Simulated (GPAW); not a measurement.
## 2H-MoSSe monolayer: dipole along the normal against field, fitted and tested on a withheld row

System: 2H-MoSSe monolayer, 1 Se, 1 Mo and 1 S in the cell. Cell as run: a = 3.251, b = 3.251, c = 21.233 Å, angles 90.0, 90.0, 120.0°, 3 atoms. From the study “Screening of a field by 2H-MoSSe monolayer”.

Method: GPAW, PAW setups; layer in a repeated cell with vacuum, relaxation of atoms and in-plane cell; induced dipole against applied field (GPAW 26.7.0). Settings shared by all rows: cutoff 400 eV. The levels nearest the Fermi level on the mesh lie 1.54 eV apart, so the slab is gapped there: the smearing puts the Fermi level inside the gap, and from either face the ionisation energy is the work function plus 0.80 eV. Both are Kohn-Sham levels on the mesh, and semilocal gaps are too small, so the affinity tends to come out too large and the ionisation energy too small. The relaxation of atoms and cell ran in a fully periodic cell without the dipole layer, so the atoms of this polar layer felt a small spurious field. The layer's cell and atoms come from the relaxation; spin-orbit coupling and temperature are left out.

The table, with one value held back:

```
field (V/Å)  dipole along the normal (e·Å)
       -0.2                              ?
       -0.1                        -0.0652
      -0.05                        -0.0517
          0                        -0.0382
       0.05                        -0.0248
        0.1                        -0.0113
        0.2                         0.0157
        0.3                         0.0427
```

Fit the rows given and predict the dipole along the normal at field = -0.2 V/Å.

**Law.** In a weak field the induced dipole is proportional to the field, so the points should lie on a straight line whose intercept is the permanent dipole. In symbols, p = c0 + c1 F, with dipole along the normal in e·Å.

**Fit.** Least squares on 7 rows: the means are 0.0714286 for F and -0.0189714 for the value; the sums about the means are Sxx = 0.119286 and Sxy = 0.0321707. So c1 = Sxy/Sxx = 0.269695 and c0 = -0.0189714 − c1 × 0.0714286 = -0.038235.

```
field (V/Å)  computed       fit  computed − fit
       -0.1   -0.0652  -0.06520         0.00000
      -0.05   -0.0517  -0.05172         0.00002
          0   -0.0382  -0.03823         0.00004
       0.05   -0.0248  -0.02475        -0.00005
        0.1   -0.0113  -0.01127        -0.00003
        0.2    0.0157   0.01570         0.00000
        0.3    0.0427   0.04267         0.00003
```

The slope, 0.27 e Å²/V, is the response of the cell; times 14.40 eV Å it is a polarisability volume α of 3.88 Å³. Over the cell's area of 9.151 Å², 4πα/A = 5.33 Å, which in a slab model is d (1 − 1/ε).

**Prediction.** At field = -0.2 V/Å the law predicts -0.09217 e·Å. The computed value is -0.0922 e·Å, within one unit of its last digit of the prediction. The row lies beyond the fitted rows, so this is an extrapolation. The miss is of the size of the rounding of the printed values.

Wall times in the study that this comes from, which may hold more runs than are used here (GPAW, whole script, PBE, MoSeS, 3 atoms, k-mesh 12×12, cutoff 400 eV): 8 runs, 25 to 83 s each, on 1 thread of Arm Neoverse V1, shared host.

[Logs are printed without paths, hosts, clocks, repeated set-up lines and the standing remarks that a program may print on its own settings, such as how far it seeks lower states.]

[Hosts, paths, dates, database ids (printed as entryN), source tags and the programs' standing remarks are cut or masked in the printed files.]
